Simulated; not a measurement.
# Puckered GeS bilayer (AB) in a perpendicular field, part 3 of 3

What dipole does a perpendicular field induce in the puckered GeS bilayer (AB), and does the gap follow? A positive field points along +c.

Plane-wave DFT, PBE-D3(BJ), built-in PAW.

So far, gap along the path (eV): step 3 (atoms held, field 0, start network) 1.42; step 6 (field 0.1 V/Å) 1.42; step 7 (field -0.1 V/Å) 1.42; step 8 (field 0.2 V/Å) 1.41; step 9 (field -0.2 V/Å) 1.41.

## (10) Single point, field 0.3 V/Å

Contents of input.yaml:

```yaml
crystal:
  lattice:
    - [4.2950404585, 0.0, 0.0]
    - [0.0, 3.6931384955, 0.0]
    - [0.0, 0.0, 25.9677828348]
  atoms:
    - { symbol: Ge, position: [0.0584105037, 0.0, 0.3465833051] }
    - { symbol: S, position: [0.4382972625, 0.5, 0.355405878] }
    - { symbol: S, position: [0.9409356392, 0.0, 0.4375033056] }
    - { symbol: Ge, position: [0.5623565946, 0.5, 0.4468918256] }
    - { symbol: Ge, position: [0.0623565946, 0.5, 0.5531081744] }
    - { symbol: S, position: [0.4409356392, 0.0, 0.5624966944] }
    - { symbol: S, position: [0.9382972625, 0.5, 0.644594122] }
    - { symbol: Ge, position: [0.5584105037, 0.0, 0.6534166949] }
kpoints:
  mp_grid: { grid: [10, 12, 1] }
  band_path:
    path:
      - [0, 0, 0]
      - [0.5, 0, 0]
      - [0.5, 0.5, 0]
      - [0, 0, 0]
      - [0, 0.5, 0]
      - [0.5, 0.5, 0]
    npoints: 16
hamiltonian:
  xc: pbe
  dispersion: d3bj
scf:
  occupations: { method: fermi_dirac, width: 0.02585 }
  convergence: { dr2_threshold: 1.0e-10 }
efield:
  axis: 3
  dipole_correction: true
  ramp_position: 0.9549
  ramp_width: 0.0903
  amplitude: 0.3
output:
  write_potential: true
  write_density: true
  volumetric_format: npy
```

Run with:

```bash
> dft run input.yaml --threads 4 --pin off --max-ram 8192MiB --backend cpu --events-out ev --progress --plain --runs-dir out
```

Numbers of over 12 decimals in the logs are rounded to 6 here.

The log of the run:

```text
[...]
Crystal: 8 atoms, lattice volume = 411.906 Å³
Basis set: ecut = 420 eV, 8081 PW (Γ)
Bands: 48, of which v1, the nominal top of the filled ones, is band 40 counted from 1 (39 counted from 0)
Symmetry: 2 space group operations
k-points: 42 of 120 (time reversal used)
[...]
k-point 0: bands = [... 36 lower, -1.5902, -1.5235, -0.3847, 0.0291, 1.4187, 2.6268, 2.7500, 2.9089, ... 4 higher]
  k-point 1: bands = [... 36 lower, -1.6153, -1.3571, -0.3892, -0.0117, 1.4678, 2.6693, 3.0252, 3.1792, ... 4 higher]
  k-point 2: bands = [... 36 lower, -1.3888, -1.1705, -0.4407, -0.1743, 1.6215, 2.6104, 2.9460, 3.0781, ... 4 higher]
  k-point 41: bands = [... 36 lower, -1.5289, -1.4865, -1.3543, -1.3423, 3.2332, 3.3278, 3.3434, 3.5423, ... 4 higher]
[key lines of the parts left out:]
SCF converged after 13 iterations
Free energy (F): -20792.359580 eV
Fermi energy:    0.730965 eV
Dipole field:    D = 0.112842 V/Å  (p = 0.256867 e·Å, saw-weighted, corrected)
```

The job ended after 29 s (4 threads of AMD EPYC 9R14 (Zen 4), shared host; peak memory 1.3 GiB).

The dipole is 0.257 e·Å, and the gap 1.390 eV.

## (11) Single point, field -0.3 V/Å

input.yaml: that of step 10 with these lines changed.

```diff
@@ -36,3 +36,3 @@
   ramp_width: 0.0903
-  amplitude: 0.3
+  amplitude: -0.3
 output:
```

The log of the run:

```text
[...]
Crystal: 8 atoms, lattice volume = 411.906 Å³
Basis set: ecut = 420 eV, 8081 PW (Γ)
Bands: 48, of which v1, the nominal top of the filled ones, is band 40 counted from 1 (39 counted from 0)
Symmetry: 2 space group operations
k-points: 42 of 120 (time reversal used)
[...]
k-point 0: bands = [... 36 lower, -1.5897, -1.5230, -0.3842, 0.0296, 1.4192, 2.6273, 2.7505, 2.9094, ... 4 higher]
  k-point 1: bands = [... 36 lower, -1.6148, -1.3566, -0.3887, -0.0112, 1.4683, 2.6698, 3.0257, 3.1797, ... 4 higher]
  k-point 2: bands = [... 36 lower, -1.3883, -1.1700, -0.4402, -0.1738, 1.6220, 2.6108, 2.9464, 3.0786, ... 4 higher]
  k-point 41: bands = [... 36 lower, -1.5284, -1.4860, -1.3538, -1.3418, 3.2337, 3.3283, 3.3439, 3.5428, ... 4 higher]
[key lines of the parts left out:]
SCF converged after 13 iterations
Free energy (F): -20792.359580 eV
Fermi energy:    0.731452 eV
Dipole field:    D = -0.112841 V/Å  (p = -0.256865 e·Å, saw-weighted, corrected)
```

Run time: 29 s. Hardware: 4 threads; peak memory 1.3 GiB; 1.9 min of CPU time.

The dipole is -0.257 e·Å, and the gap 1.390 eV.

## (12) Atoms held, field 0.4 V/Å

input.yaml: that of step 11 with these lines changed.

```diff
@@ -34,5 +34,5 @@
   dipole_correction: true
-  ramp_position: 0.9549
-  ramp_width: 0.0903
-  amplitude: -0.3
+  ramp_position: 0.9191
+  ramp_width: 0.1617
+  amplitude: 0.4
 output:
```

The log of the run:

```text
[...]
Crystal: 8 atoms, lattice volume = 411.906 Å³
Basis set: ecut = 420 eV, 8081 PW (Γ)
Bands: 48, of which v1, the nominal top of the filled ones, is band 40 counted from 1 (39 counted from 0)
Symmetry: 2 space group operations
k-points: 42 of 120 (time reversal used)
[...]
k-point 0: bands = [... 36 lower, -1.5740, -1.5106, -0.3995, 0.0387, 1.4013, 2.6144, 2.7165, 2.9287, ... 4 higher]
  k-point 1: bands = [... 36 lower, -1.6336, -1.3430, -0.4047, -0.0012, 1.4508, 2.6561, 2.9924, 3.1913, ... 4 higher]
  k-point 2: bands = [... 36 lower, -1.4101, -1.1545, -0.4599, -0.1593, 1.6054, 2.6008, 2.9245, 3.0843, ... 4 higher]
  k-point 41: bands = [... 36 lower, -1.5603, -1.5127, -1.3277, -1.3207, 3.2112, 3.2880, 3.3581, 3.5737, ... 4 higher]
[key lines of the parts left out:]
SCF converged after 15 iterations
Free energy (F): -20792.389552 eV
Fermi energy:    0.730184 eV
Dipole field:    D = 0.150497 V/Å  (p = 0.342582 e·Å, saw-weighted, corrected)
```

The job ended after 30 s (4 threads; peak memory 1.3 GiB).

The dipole is 0.343 e·Å, and the gap 1.352 eV.

## (13) Atoms held, field -0.4 V/Å

input.yaml: that of step 12 with these lines changed.

```diff
@@ -36,3 +36,3 @@
   ramp_width: 0.1617
-  amplitude: 0.4
+  amplitude: -0.4
 output:
```

The log of the run:

```text
[...]
Crystal: 8 atoms, lattice volume = 411.906 Å³
Basis set: ecut = 420 eV, 8081 PW (Γ)
Bands: 48, of which v1, the nominal top of the filled ones, is band 40 counted from 1 (39 counted from 0)
Symmetry: 2 space group operations
k-points: 42 of 120 (time reversal used)
[...]
k-point 0: bands = [... 36 lower, -1.5747, -1.5112, -0.4001, 0.0380, 1.4006, 2.6138, 2.7158, 2.9281, ... 4 higher]
  k-point 1: bands = [... 36 lower, -1.6342, -1.3436, -0.4054, -0.0018, 1.4502, 2.6554, 2.9918, 3.1906, ... 4 higher]
  k-point 2: bands = [... 36 lower, -1.4108, -1.1552, -0.4606, -0.1599, 1.6048, 2.6001, 2.9238, 3.0837, ... 4 higher]
  k-point 41: bands = [... 36 lower, -1.5609, -1.5133, -1.3284, -1.3214, 3.2106, 3.2873, 3.3574, 3.5730, ... 4 higher]
[key lines of the parts left out:]
SCF converged after 15 iterations
Free energy (F): -20792.389552 eV
Fermi energy:    0.729539 eV
Dipole field:    D = -0.150496 V/Å  (p = -0.342579 e·Å, saw-weighted, corrected)
```

Elapsed: 30 s, on 4 threads; peak memory 1.3 GiB; 2 min of CPU time.

The dipole is -0.343 e·Å, and the gap 1.352 eV.

## (14) Response, atoms held

This step: plane-wave DFT, PBE-D3(BJ), built-in PAW; response to a field along the normal, atoms held.

The dipoles give the slope, and the difference of two potentials shows where the field is screened.

This step gave:

```yaml
equivalent_conductor_thickness_p_eps_0ae: 9.764 Å
distance_between_the_outer_atoms: 7.968 Å
```

Dipole of the cell against applied field:

```csv
applied field (V/Å),dipole of the cell (e·Å)
-0.400,-0.343
-0.300,-0.257
-0.200,-0.171
-0.100,-0.0856
-0.050,-0.0428
0.000,-1.3e-6
0.050,0.0428
0.100,0.0856
0.200,0.171
0.300,0.257
0.400,0.343
```

Local field over the applied field, running mean. From the potentials at -0.05 and 0.05 V/Å; running mean over 2.8 Å. Table of local field over applied field by z:

z (Å), local field over applied field and a bar:
```
      4.5      0.998 ##############################
      5.0      0.994 ##############################
      5.5      0.983 ##############################
      6.0      0.955 #############################
      6.5      0.888 ##########################
      7.0      0.762 ######################
      7.5      0.595 #################
      8.0      0.432 ############
      8.5      0.284 #######
      9.0      0.154 ###
      9.5      0.075 #
     10.0      0.059 
     10.5      0.057 
     11.0      0.058 
     11.5      0.087 #
     12.0      0.127 ##
     12.5      0.137 ###
     13.0      0.131 ##
     13.5      0.137 ###
     14.0      0.125 ##
     14.5      0.085 #
     15.0      0.057 
     15.5      0.057 
     16.0      0.059 
     16.5      0.079 #
     17.0      0.161 ###
     17.5      0.293 ########
     18.0      0.441 ############
     18.5      0.606 #################
     19.0      0.772 #######################
     19.5      0.894 ###########################
     20.0      0.957 #############################
     20.5      0.984 ##############################
     21.0      0.995 ##############################
     21.5      0.998 ##############################
```

Electrons, planar mean, per unit field. Table of induced electron density by z:

```csv
z (Å),induced electron density (e/Å³ per V/Å)
4.5,6.4e-6
5.0,2.0e-5
5.5,6.1e-5
6.0,1.8e-4
6.5,4.8e-4
7.0,0.00124
7.5,0.00270
8.0,0.00403
8.5,0.00220
9.0,-6.1e-4
9.5,-1.3e-4
10.0,6.1e-4
10.5,-5.0e-4
11.0,-5.8e-5
11.5,8.2e-4
12.0,-0.00111
12.5,-0.00184
13.0,7.5e-5
13.5,0.00190
14.0,9.8e-4
14.5,-8.8e-4
15.0,1.9e-4
15.5,4.4e-4
16.0,-6.7e-4
16.5,2.7e-4
17.0,5.2e-4
17.5,-0.00242
18.0,-0.00401
18.5,-0.00258
19.0,-0.00117
19.5,-4.6e-4
20.0,-1.7e-4
20.5,-5.7e-5
21.0,-1.9e-5
21.5,-5.9e-6
```

The smaller of the gaps on the path and on the k-mesh, counted as 0 under 0.03 eV. The gap by applied field:

```csv
applied field (V/Å),gap (eV)
-0.400,1.35
-0.300,1.39
-0.200,1.41
-0.100,1.42
-0.050,1.42
0.000,1.42
0.050,1.42
0.100,1.42
0.200,1.41
0.300,1.39
0.400,1.35
```

By hand: between -0.05 and 0.05 V/Å the dipole changes by 0.08558 e·Å, a slope of 0.8558 e·Å²/V. A perfect conductor of thickness t has p = ε₀AEt, so t = 180.95 × 0.8558 / 15.862 = 9.76 Å (e/ε₀ = 180.95 V·Å, A in Å²).

The induced dipole is that of a conductor 9.76 Å thick.

## (15) Outcome

* gap without field: 1.42 eV
* ionisation energy, upper face: 4.90 eV
* electron affinity, upper face: 3.48 eV
* equivalent conductor thickness, atoms held: 9.76 Å

**Reading.** The induced dipole equals that of a perfect conductor 9.76 Å thick, while the outer atoms lie 7.97 Å apart; an out-of-plane ε follows only once a thickness t is chosen, by 1 − 1/ε = 9.76 Å / t. The gap goes from 1.42 eV to 1.35 eV at -0.4 V/Å. With the field reversed the gap is 1.35 eV at 0.4 V/Å. Semilocal functionals give gaps that are too small, and excitons are not included. Spin-orbit coupling is left out.

[Logs are printed without paths, hosts, clocks, repeated set-up lines and the standing remarks that a program may print on its own settings, such as how far it seeks lower states.]

[Hosts, paths, dates, database ids (printed as entryN), source tags and the programs' standing remarks are cut or masked in the printed files.]

[Maps of the electrostatic potential energy from the program leave out the sawtooth potential of an applied field or a dipole correction, so their vacuum need not be flat; planar profiles and work functions include it.]
